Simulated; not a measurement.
# Stretching the Nb chain started as a zigzag

Aim: how do moment and conductance of the Nb chain started as a zigzag follow its length?

Calculated with an electronic-structure code; DFT PBE, plane waves, PAW; relaxation of a chain's period, in the first sound run; inputs show where later runs differ.

**1. The structure**

The cell holds 2 atoms: 2 Nb. Its edges and angles: a = 9.000 Å, b = 7.500 Å, c = 5.503 Å, α = 90.0°, β = 90.0°, γ = 90.0°. Vacuum lies along a and b. The structure's axis is c.

**2. The relaxed wire**

Band widths follow the bond lengths, so the chain is relaxed first. The atoms and the third cell vector are free; the box across stays fixed as vacuum. Moments are seeded so that a magnetic state can form if it lies lower. A Fermi-Dirac smearing is set since the result may be a metal. The pressure printed is a third of the stress's trace over the whole box, vacuum included; only the stress along the axis is relaxed.

input.yaml

```yaml
crystal:
  lattice:
    - [9.0, 0.0, 0.0]
    - [0.0, 7.5, 0.0]
    - [0.0, 0.0, 5.5025293987]
  atoms:
    - { symbol: Nb, position: [0.418729256, 0.5, 0.0], spin: 2.0 }
    - { symbol: Nb, position: [0.581270744, 0.5, 0.5], spin: 2.0 }
magnetization:
  spin_polarized: true
kpoints:
  mp_grid: { grid: [1, 1, 15] }
scf:
  occupations: { method: fermi_dirac, width: 0.05 }
hamiltonian:
  xc: pbe
relax:
  cell: { fix: [a, b, alpha, beta, gamma] }
  max_steps: 60
```

The run is started by

```sh
$ dft run input.yaml --threads 4 --pin off --max-ram 8192MiB --backend cpu --events-out ev --progress --plain --runs-dir out
```

Planned after this: at a strained period, period over the relaxed period 0.88, k-mesh 1×1×33; at a set period, period over the relaxed period 0.88, k-mesh 1×1×33; strain along the wire, period over the relaxed period 0.92, k-mesh 1×1×31; at a set period, period over the relaxed period 0.92, k-mesh 1×1×31; strain along the wire, period over the relaxed period 0.96, k-mesh 1×1×30; the chain at a fixed length, period over the relaxed period 0.96, k-mesh 1×1×30; strain along the wire, period over the relaxed period 1, k-mesh 1×1×29; at a set period, period over the relaxed period 1, k-mesh 1×1×29; strain along the wire, period over the relaxed period 1.04, k-mesh 1×1×28; at a set period, period over the relaxed period 1.04, k-mesh 1×1×28; strain along the wire, period over the relaxed period 1.08, k-mesh 1×1×27; the chain at a fixed length, period over the relaxed period 1.08, k-mesh 1×1×27; strain along the wire, period over the relaxed period 1.13, k-mesh 1×1×26; at a set period, period over the relaxed period 1.13, k-mesh 1×1×26; strain along the wire, period over the relaxed period 1.2, k-mesh 1×1×24; at a set period, period over the relaxed period 1.2, k-mesh 1×1×24; at a strained period, period over the relaxed period 1.3, k-mesh 1×1×22; comparing the runs; the chain at a fixed length, period over the relaxed period 1.3, k-mesh 1×1×22; the series together; A varied input.

In doubt: warnings of the run leave room for a lower electronic state (in some of the runs), so energies may not be the lowest and differences between runs may mislead.

Before running: what should come out for the conductance at period × 0.88 and conductance at period × 1.3?

No moment survives at any length. The conductance goes from 4.00 G₀ at the shortest period to 2.78 G₀ at the longest, as band edges move through the Fermi level. At the relaxed period it forms two rows 1.96 Å apart, with 2.41 Å between atoms of unlike rows and 2.81 Å along a row: a strip of triangles.

* relaxed cell length: 2.815 Å
* conductance at period × 0.88: 4.00 G₀
* conductance at period × 1.0: 3.97 G₀
* conductance at period × 1.13: 3.00 G₀
* conductance at period × 1.3: 2.78 G₀
* absolute moment at period × 0.88: 0 μB
* absolute moment at period × 1.0: 0 μB
* absolute moment at period × 1.3: 0 μB

Transport is coherent and elastic here: the atoms are frozen, so scattering by vibrations plays no part.

Measured cost of this study's runs, whether or not they are used above (PBE, spin-polarised, Nb, 2 atoms, cutoff 420 eV), all on 4 threads of Arm Neoverse V1, shared host:

| run | k-mesh | runs | wall time |
| --- | --- | --- | --- |
| cell relaxation | 1×1×15 | 1 | 50 s |
| relaxation of atoms | 1×1×22 to 1×1×33 | 9 | 7 to 26 s each |
| SCF and transmission | 1×1×22 to 1×1×33 | 9 | 69 s to 1.8 min each |
| SCF and transmission (altered settings) | 1×1×29 | 1 | 80 s |

[Logs are printed without paths, hosts, clocks, repeated set-up lines and the standing remarks that a program may print on its own settings, such as how far it seeks lower states.]

[Hosts, paths, dates, database ids (printed as entryN), source tags and the programs' standing remarks are cut or masked in the printed files.]
